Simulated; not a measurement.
# What AlP (model cell, started as CsCl type) distorts into, part 2 of 3

Which phase does AlP (model cell, started as CsCl type) fall into along its unstable mode, and how much energy does it gain?

DFT PBE, scalar-relativistic, plane waves, PAW.

So far, highest frequency on the path or at a solved wavevector (cm⁻¹): step 2 (response at finite wavevector) 227. Also lowest frequency on the path (cm⁻¹): step 2 -268.

The structure was built from a prototype and need not be the compound's stable phase.

## Step 5: Energy along the mode, all amplitudes (two of the runs are shown above)

An imaginary frequency means negative curvature, so the energy should fall and then rise again as anharmonic terms take over.

Numbers from this step:

| Property | Result |
| --- | --- |
| depth at the lowest point sampled | 106.2 meV/atom |
| largest atomic shift at that point | 0.45 Å |

Energy from the parent against largest atomic shift:

```tsv
largest atomic shift (Å)	energy from the parent (meV/atom)
0.000	0
0.040	-1.98
0.080	-7.72
0.140	-20.7
0.220	-42.5
0.320	-73.1
0.450	-106
0.600	-106
```

Displacement at unit largest shift by atom:

```tsv
atom	x (Å)	y (Å)	z (Å)	size
Al1	0.00	0.00	0.00	0.00
Al2	0.00	0.00	0.00	0.00
Al3	0.00	0.00	0.00	0.00
Al4	0.00	0.00	0.00	0.00
P5	1.00	0.00	0.00	1.00
P6	-1.00	0.00	0.00	1.00
P7	-1.00	0.00	0.00	1.00
P8	1.00	0.00	0.00	1.00
```

The lowest of the steps tried is at 0.45 Å, 106 meV/atom below the parent; the bottom of the well need not coincide with a step.

## Step 6: Relaxation from the frozen mode

Starting from the lowest point found, all atoms and the cell are let go, so that strain and other modes of the same symmetry can join in.

Contents of input.yaml:

```yaml
crystal:
  lattice:
    - [-3.1209647278, 0.0, 0.0]
    - [0.0, 0.0, -6.2419294556]
    - [0.0, -6.2419294556, -3.1209647278]
  atoms:
    - { symbol: Al, position: [0.0, 0.75, 0.5] }
    - { symbol: Al, position: [0.0, 0.25, 0.5] }
    - { symbol: Al, position: [0.0, 0.5, 0.0] }
    - { symbol: Al, position: [0.0, 0.0, 0.0] }
    - { symbol: P, position: [0.3558138142, 0.625, 0.25] }
    - { symbol: P, position: [0.6441861858, 0.125, 0.25] }
    - { symbol: P, position: [0.6441861858, 0.375, 0.75] }
    - { symbol: P, position: [0.3558138142, 0.875, 0.75] }
kpoints:
  mp_grid: { grid: [10, 6, 6] }
hamiltonian:
  xc: pbe
scf:
  occupations: { method: methfessel_paxton, width: 0.15 }
output:
  forces: true
  stress: true
  eigenvalues: true
relax:
  adjacent_minimum: "off"
  f_tol: 0.002
  max_steps: 120
  cell: { stress_tol: 0.03 }
```

Started as:

```
> dft run input.yaml --threads 4 --pin off --max-ram 7168MiB --backend cpu --events-out ev --progress --plain --runs-dir out
```

Numbers of over 12 decimals in the logs are rounded to 6 here.

Log:

```text
[...]
Crystal: 8 atoms, lattice volume = 121.598 Å³
Basis set: ecut = 420 eV, 2381 PW (Γ), exchange–correlation on 48×90×96 points (8 copies of the dense FFT grid, shifted against one another)
Bands: 24, of which v1, the nominal top of the filled ones, is band 16 counted from 1 (15 counted from 0)
Symmetry: 8 space group operations
[...]
k-points: 78 of 360
[...]
SCF iter   1: F=—  HF=-5172.691715 eV  |F-HF|=—  |Δ(HF+E_count)|=         —  Δρ=3.73e-3  dr2=2.57e-2  ethr=1.77e-3  ⟨swp⟩=8.6  Hψ=11638  notcnv=0
[...]
SCF iter   6: F=-5172.685364 eV  HF=-5172.685364 eV  |F-HF|=4.85e-9  |Δ(HF+E_count)|=   4.23e-8  S|Δr|=    0.00e0  Δρ=2.38e-6  dr2=9.99e-9  ethr=3.13e-10  ⟨swp⟩=9.3  Hψ=9340  notcnv=0
SCF 1 converged in 6 iterations: F = -5172.685364 eV  dr2 = 9.99e-9
[...]
relax step   1: F+E_penalty+E_count = -5172.68536369 eV  Δ(F+E_penalty+E_count) = +0.000e0 eV  max|allowed force component| = 3.436e-1 eV/Å  Δτ_max = 0.0000 Å  P = +5.335 GPa  Ω = 121.598 Å³  (6 SCF iters, dr2 threshold 1.00e-7 eV, accepted)
Crystal: 8 atoms, lattice volume = 128.250 Å³
Basis set: ecut = 420 eV, 2505 PW (Γ), exchange–correlation on 48×90×96 points (8 copies of the dense FFT grid, shifted against one another)
[...]
SCF iter   5: F=-5173.041861 eV  HF=-5173.041861 eV  |F-HF|=2.32e-9  |Δ(HF+E_count)|=   3.03e-7  S|Δr|=    0.00e0  Δρ=7.76e-6  dr2=7.11e-8  ethr=2.50e-9  ⟨swp⟩=7.8  Hψ=9312  notcnv=0
SCF 2 converged in 5 iterations: F = -5173.041861 eV  dr2 = 7.11e-8
[...]
relax step   2: F+E_penalty+E_count = -5173.04186092 eV  Δ(F+E_penalty+E_count) = -3.565e-1 eV  max|allowed force component| = 2.913e-1 eV/Å  Δτ_max = 0.0787 Å  P = +0.526 GPa  Ω = 128.250 Å³  energy of the carried Pulay correction = -1.565e-3 eV  (5 SCF iters, dr2 threshold 8.00e-7 eV, accepted)
Crystal: 8 atoms, lattice volume = 131.540 Å³
Basis set: ecut = 420 eV, 2571 PW (Γ), exchange–correlation on 48×90×96 points (8 copies of the dense FFT grid, shifted against one another)
[...]
SCF iter   5: F=-5173.167047 eV  HF=-5173.167047 eV  |F-HF|=1.17e-8  |Δ(HF+E_count)|=   1.83e-7  S|Δr|=    0.00e0  Δρ=6.46e-6  dr2=5.86e-8  ethr=2.50e-9  ⟨swp⟩=7.6  Hψ=9032  notcnv=0
SCF 3 converged in 5 iterations: F = -5173.167047 eV  dr2 = 5.86e-8
[...]
relax step   3: F+E_penalty+E_count = -5173.16704675 eV  Δ(F+E_penalty+E_count) = -1.252e-1 eV  max|allowed force component| = 2.035e-1 eV/Å  Δτ_max = 0.0662 Å  P = -1.616 GPa  Ω = 131.540 Å³  energy of the carried Pulay correction = -2.308e-3 eV  (5 SCF iters, dr2 threshold 8.00e-7 eV, accepted)
[... from here on, the SCF cycles and remarks between the steps are left out ...]
relax step   4: F+E_penalty+E_count = -5173.25740377 eV  Δ(F+E_penalty+E_count) = -9.036e-2 eV  max|allowed force component| = 1.288e-1 eV/Å  Δτ_max = 0.0480 Å  P = -1.647 GPa  Ω = 130.820 Å³  energy of the carried Pulay correction = -2.147e-3 eV  (5 SCF iters, dr2 threshold 8.00e-7 eV, accepted)
relax step   5: F+E_penalty+E_count = -5173.30461641 eV  Δ(F+E_penalty+E_count) = -4.721e-2 eV  max|allowed force component| = 7.201e-2 eV/Å  Δτ_max = 0.0339 Å  P = +0.480 GPa  Ω = 126.975 Å³  energy of the carried Pulay correction = -1.271e-3 eV  (5 SCF iters, dr2 threshold 8.00e-7 eV, accepted)
relax step   6: F+E_penalty+E_count = -5173.30498667 eV  Δ(F+E_penalty+E_count) = -3.703e-4 eV  max|allowed force component| = 4.427e-2 eV/Å  Δτ_max = 0.0074 Å  P = -0.269 GPa  Ω = 128.512 Å³  energy of the carried Pulay correction = -1.625e-3 eV  (5 SCF iters, dr2 threshold 8.00e-7 eV, accepted)
relax step   7: F+E_penalty+E_count = -5173.31260458 eV  Δ(F+E_penalty+E_count) = -7.618e-3 eV  max|allowed force component| = 9.456e-2 eV/Å  Δτ_max = 0.0493 Å  P = +0.016 GPa  Ω = 128.598 Å³  energy of the carried Pulay correction = -1.644e-3 eV  (5 SCF iters, dr2 threshold 8.00e-7 eV, accepted)
relax step   8: F+E_penalty+E_count = -5173.31649281 eV  Δ(F+E_penalty+E_count) = -3.888e-3 eV  max|allowed force component| = 4.709e-3 eV/Å  Δτ_max = 0.0215 Å  P = +0.046 GPa  Ω = 128.348 Å³  energy of the carried Pulay correction = -1.587e-3 eV  (5 SCF iters, dr2 threshold 5.59e-7 eV, accepted)
relax step   9: F+E_penalty+E_count = -5173.31652057 eV  Δ(F+E_penalty+E_count) = -2.776e-5 eV  max|allowed force component| = 1.284e-3 eV/Å  Δτ_max = 0.0020 Å  P = +0.003 GPa  Ω = 128.438 Å³  energy of the carried Pulay correction = -1.608e-3 eV  (4 SCF iters, dr2 threshold 4.40e-8 eV, accepted)
relax step  10: F+E_penalty+E_count = -5173.32720906 eV  Δ(F+E_penalty+E_count) = -1.069e-2 eV  max|allowed force component| = 9.014e-4 eV/Å  Δτ_max = 0.0000 Å  P = +0.124 GPa  Ω = 128.438 Å³  stress off target by 2.33e-1 GPa  SCF on the basis re-selected at this cell (its energy is not comparable with the rows above)  (5 SCF iters)
relax step  11: F+E_penalty+E_count = -5173.32731662 eV  Δ(F+E_penalty+E_count) = -1.076e-4 eV  max|allowed force component| = 1.452e-3 eV/Å  Δτ_max = 0.0032 Å  P = +0.023 GPa  Ω = 128.626 Å³  energy of the carried Pulay correction = -4.506e-5 eV  (4 SCF iters, dr2 threshold 1.36e-7 eV, accepted)
[...]
SCF iter   4: F=-5173.327363 eV  HF=-5173.327363 eV  |F-HF|=1.91e-11  |Δ(HF+E_count)|=  4.64e-11  S|Δr|=    0.00e0  Δρ=1.64e-7  dr2=1.81e-11  ethr=1.00e-12  ⟨swp⟩=7.4  Hψ=10683  notcnv=0
SCF 12 converged in 4 iterations: F = -5173.327363 eV  dr2 = 1.81e-11
relax step  12: F+E_penalty+E_count = -5173.32736340 eV  Δ(F+E_penalty+E_count) = -4.678e-5 eV  max|allowed force component| = 1.453e-3 eV/Å  Δτ_max = 0.0000 Å  P = +0.023 GPa  Ω = 128.626 Å³  stress off target by 2.54e-2 GPa  SCF on the basis re-selected at this cell (its energy is not comparable with the rows above)  (4 SCF iters)
[...]
SCF converged after 4 iterations
[...]
Free energy (F): -5173.327363 eV
[...]
Internal energy: -5173.326898 eV  (E = F + TS)
E sigma→0 (E₀):  -5173.327247 eV
Entropy (-TS):   -0.000466 eV (-0.058 meV/atom)
Fermi energy:    8.873074 eV
Step filling:    the computed levels leave a gap of 0.0282 eV = 0.2 smearing widths at the electron count; against every level under it full and every level over it empty, smearing changes F+E_penalty+E_count by -0.213 meV and its σ→0 estimate by -0.097 meV
[...]
--- Forces (eV/Å), atoms counted from 1 ---
  atom   1  Al     0.00000000     0.00000000     0.00000000
  atom   2  Al     0.00000000    -0.00000000    -0.00000000
  atom   3  Al     0.00000000     0.00000000     0.00000000
  atom   4  Al     0.00000000     0.00000000     0.00000000
  atom   5  P     -0.00143457     0.00145315     0.00000000
  atom   6  P      0.00143457     0.00145315     0.00000000
  atom   7  P      0.00143457    -0.00145315    -0.00000000
  atom   8  P     -0.00143457    -0.00145315    -0.00000000
  max |Σ_I F_I| component: 3.04e-18 eV/Å
--- Stress (GPa, compression-positive) ---
        0.017589       0.000000       0.000000
        0.000000       0.025437      -0.000000
        0.000000      -0.000000       0.025198
  P = ⅓ Tr σ = 0.0227 GPa (0.227 kbar)
--- Band table (eV; the first three rows and the last of 78) ---
  k-point 0: bands = [... 12 lower, 7.1569, 7.8143, 8.0097, 10.9782, 11.0851, 11.7031, 12.1862, 12.3543, ... 4 higher]
  k-point 1: bands = [... 12 lower, 7.8900, 8.5580, 8.6378, 11.0864, 11.3423, 11.5191, 12.0087, 12.1746, ... 4 higher]
  k-point 2: bands = [... 12 lower, 7.6111, 9.5518, 10.1789, 10.8564, 11.2259, 11.6919, 11.7849, 12.5283, ... 4 higher]
  k-point 77: bands = [... 12 lower, 6.5121, 6.6792, 6.9044, 7.0223, 7.9924, 8.0316, 8.9825, 9.6052, ... 4 higher]
--- Relaxed structure (10 steps of the walk, 10 accepted, 2 SCFs on fresh bases) ---
  F+E_penalty+E_count = -5173.32736340 eV   max|allowed force component| = 1.453e-3 eV/Å   (the final SCF, on the basis selected at the relaxed cell)
  cell:  # Å, volume = 128.6264 Å³
    - [-2.839444, 0.0, 0.0]
    - [0.0, 0.0, -6.611442]
    - [0.0, -6.851735, -3.305721]
  atoms:
    - { symbol: Al, position: [-2.0843596779443955e-19, 0.75, 0.500000] }
    - { symbol: Al, position: [-2.0843596779443955e-19, 0.25, 0.500000] }
    - { symbol: Al, position: [-2.0843596779443955e-19, 0.500000, 0] }
    - { symbol: Al, position: [-2.0843596779443955e-19, 0, 0] }
    - { symbol: P, position: [0.272788, 0.622079, 0.255842] }
    - { symbol: P, position: [0.727212, 0.122079, 0.255842] }
    - { symbol: P, position: [0.727212, 0.377921, 0.744158] }
    - { symbol: P, position: [0.272788, 0.877921, 0.744158] }
```

Wall time 42 s (4 threads of Arm Neoverse V2, shared host); peak memory 0.54 GiB.

Relaxation path:

```tsv
step	energy less that of the first step (eV)	largest force component (eV/Å)	pressure (GPa)	volume (Å³)
1	0.0000	0.3436	5.33	121.60
2	-0.3565	0.2913	0.53	128.25
3	-0.4817	0.2035	-1.62	131.54
4	-0.5720	0.1288	-1.65	130.82
5	-0.6193	0.0720	0.48	126.98
6	-0.6196	0.0443	-0.27	128.51
7	-0.6272	0.0946	0.02	128.60
8	-0.6311	0.0047	0.05	128.35
9	-0.6312	0.0013	0.00	128.44
10*	-0.6418	0.0009	0.12	128.44
11	-0.6420	0.0015	0.02	128.63
12*	-0.6420	0.0015	0.02	128.63
```

Relaxation steps marked * repeat the geometry before them on a plane-wave basis chosen anew for their cell, so energy and pressure can jump there.

Forces are held to the 8 operations that the run works with; a distortion that breaks them can't arise in this run.

```tsv
conventional cell, symmetrised	before	after	change
a (Å)	6.242	6.611	+5.9 %
b (Å)	12.484	13.703	+9.8 %
c (Å)	3.121	2.839	-9.0 %
volume (Å³/atom)	15.20	16.08	+5.8 %
```

The atoms that moved most (Å, as changes of fractional coordinates times the final cell):

```tsv
atom	dx	dy	dz	length
P8	0.236	0.040	0.000	0.239
P5	0.236	-0.040	0.000	0.239
P7	-0.236	0.040	0.000	0.239
P6	-0.236	-0.040	0.000	0.239
```

The relaxed structure:

```cif
data_structure
_symmetry_space_group_name_H-M 'P 1'
_symmetry_Int_Tables_number 1
_cell_length_a 2.8394
_cell_length_b 6.6114
_cell_length_c 7.6075
_cell_angle_alpha 64.244
_cell_angle_beta 90.000
_cell_angle_gamma 90.000
_cell_volume 128.63
loop_
_atom_site_label
_atom_site_type_symbol
_atom_site_fract_x
_atom_site_fract_y
_atom_site_fract_z
_atom_site_occupancy
Al1 Al 0.00000 0.75000 0.50000 1
Al2 Al 0.00000 0.25000 0.50000 1
Al3 Al 0.00000 0.50000 0.00000 1
Al4 Al 0.00000 0.00000 0.00000 1
P5 P 0.27279 0.62208 0.25584 1
P6 P 0.72721 0.12208 0.25584 1
P7 P 0.72721 0.37792 0.74416 1
P8 P 0.27279 0.87792 0.74416 1
```

Numbers from this step:

- pressure: 0.02274 GPa
- volume per atom: 16.08 Å³

The distorted start has space group Cmme; the relaxation ends in Cmme.

## Step 7: The new phase in its own primitive cell

The relaxed structure is symmetrised, reduced to its primitive cell and relaxed tightly, as its phonons need.

Contents of input.yaml:

```yaml
crystal:
  lattice:
    - [3.305720988, -6.8517353168, 0.0]
    - [3.305720988, 6.8517353168, 0.0]
    - [0.0, 0.0, 2.8394438989]
  atoms:
    - { symbol: Al, position: [0.25, 0.25, 0.0] }
    - { symbol: Al, position: [0.75, 0.75, 0.0] }
    - { symbol: Al, position: [0.5, 0.0, 0.0] }
    - { symbol: Al, position: [0.0, 0.5, 0.0] }
    - { symbol: P, position: [0.8779209959, 0.1220790041, 0.7272120315] }
    - { symbol: P, position: [0.3779209959, 0.6220790041, 0.2727879685] }
    - { symbol: P, position: [0.1220790041, 0.8779209959, 0.2727879685] }
    - { symbol: P, position: [0.6220790041, 0.3779209959, 0.7272120315] }
kpoints:
  mp_grid: { grid: [6, 6, 12] }
hamiltonian:
  xc: pbe
scf:
  occupations: { method: methfessel_paxton, width: 0.15 }
output:
  forces: true
  stress: true
  eigenvalues: true
relax:
  adjacent_minimum: "off"
  f_tol: 0.001
  max_steps: 60
  cell: { stress_tol: 0.01 }
```

Log:

```text
[...]
Crystal: 8 atoms, lattice volume = 128.626 Å³
Basis set: ecut = 420 eV, 2501 PW (Γ), exchange–correlation on 108×108×40 points (8 copies of the dense FFT grid, shifted against one another)
Bands: 24, of which v1, the nominal top of the filled ones, is band 16 counted from 1 (15 counted from 0)
Symmetry: 8 space group operations
[...]
k-points: 91 of 432
[...]
atoms:
    - { symbol: Al, position: [0.25, 0.25, 0] }
    - { symbol: Al, position: [0.750000, 0.750000, 0] }
    - { symbol: Al, position: [0.5, -5.551115123125783e-17, 0] }
    - { symbol: Al, position: [-5.551115123125783e-17, 0.5, 0] }
    - { symbol: P, position: [0.877614, 0.122386, 0.718888] }
    - { symbol: P, position: [0.377614, 0.622386, 0.281112] }
    - { symbol: P, position: [0.122386, 0.877614, 0.281112] }
    - { symbol: P, position: [0.622386, 0.377614, 0.718888] }
[key lines of the parts left out:]
SCF converged after 5 iterations
Free energy (F): -5173.308576 eV
Fermi energy:    8.921066 eV
P = ⅓ Tr σ = -0.0008 GPa (-0.008 kbar)
```

It took 61 s on 4 threads; peak memory 0.59 GiB.

Step by step:

```tsv
step	energy less that of the first step (eV)	largest force component (eV/Å)	pressure (GPa)	volume (Å³)
1	0.0000	0.0152	-0.11	128.63
2	-0.0028	0.0089	-0.17	128.86
3	-0.0059	0.0235	-0.07	128.76
4	0.0374	0.0792	1.29	127.82
5	-0.0086	0.0154	-0.04	128.57
6	-0.0067	0.0131	0.02	128.46
7	-0.0094	0.0027	0.01	128.38
8	-0.0094	0.0002	0.00	128.40
9	-0.0094	0.0035	-0.06	128.47
10	-0.0094	0.0007	0.00	128.40
11	-0.0094	0.0010	0.00	128.40
12*	-0.0096	0.0010	0.00	128.40
13	-0.0096	0.0001	0.00	128.40
14*	-0.0096	0.0001	0.00	128.40
```

Relaxation steps marked * repeat the geometry before them on a plane-wave basis chosen anew for their cell, so energy and pressure can jump there. Relaxation steps 4, 6, 9 were tried and not accepted.

Forces are held to the 8 operations that the run works with; a distortion that breaks them can't arise in this run.

```tsv
conventional cell, symmetrised	before	after	change
a (Å)	6.611	6.546	-1.0 %
b (Å)	13.703	13.558	-1.1 %
c (Å)	2.839	2.894	+1.9 %
volume (Å³/atom)	16.08	16.05	-0.2 %
```

The atoms that moved most (Å, as changes of fractional coordinates times the final cell):

```tsv
atom	dx	dy	dz	length
P6	0.000	0.004	0.024	0.024
P8	0.000	-0.004	-0.024	0.024
P7	0.000	-0.004	0.024	0.024
P5	0.000	0.004	-0.024	0.024
```

Numbers from this step:

```yaml
pressure: -7.69e-4 GPa
volume_per_atom: 16.05 Å³
```

The largest force component left is 0.063 meV/Å and the pressure is -0.001 GPa, within the tolerances set. The cell now holds 16.05 Å³/atom.

(Continued in part 3 of 3.)

[Logs are printed without paths, hosts, clocks, repeated set-up lines and the standing remarks that a program may print on its own settings, such as how far it seeks lower states.]

[Hosts, paths, dates, database ids (printed as entryN), source tags and the programs' standing remarks are cut or masked in the printed files.]
